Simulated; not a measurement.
Entries from a set of simulations; values are calculated unless marked as measured.

```json
{"subject": "W2CF2 MXene monolayer in a perpendicular field", "lattice_ang": [[3.2905, 0.0, -0.0], [-1.6453, 2.8497, 0.0], [0.0, 0.0, 22.5637]], "atoms": [["F", 0.3333, 0.6667, 0.3989], ["W", 0.6667, 0.3333, 0.4589], ["C", 0.0, 0.0, 0.5], ["W", 0.3333, 0.6667, 0.5411], ["F", 0.6667, 0.3333, 0.6011]], "method": "plane-wave DFT, PBE-D3(BJ), built-in PAW (set soft_1); PAW set soft_1 (and 4 further levels or steps)", "program": "unnamed code", "settings_of_one_run": "cutoff 420 eV, 18×18×1 k-mesh, smearing width 0.05 eV, 1 layers, stack W2CF2 MXene monolayer, PAW set soft 1", "cost": "13 runs, 6.6 min in all on 4 threads of Arm Neoverse V1, shared host (the runs of this entry)", "notes": "The program’s warnings: xc potential rough in thin density. There is no gap over 0.03 eV, with or without the field. The main runs have no spin polarisation; a magnetic state could lie lower and would change these results. The field series itself is without spin-orbit coupling. The MXene’s terminations sit over the metal atoms of its far layer; the site over carbon or nitrogen, which some compounds prefer, was not run.", "results": {"gap_without_field": "none", "work_function_upper_face": "4.35 eV", "equivalent_conductor_thickness_atoms_held": "5.04 Å", "equivalent_conductor_thickness_atoms_relaxed": "5.57 Å"}}
```

[Logs are printed without paths, hosts, clocks, repeated set-up lines and the standing remarks that a program may print on its own settings, such as how far it seeks lower states.]

[Hosts, paths, dates, database ids (printed as entryN), source tags and the programs' standing remarks are cut or masked in the printed files.]

[Maps of the electrostatic potential energy from the program leave out the sawtooth potential of an applied field or a dipole correction, so their vacuum need not be flat; planar profiles and work functions include it.]
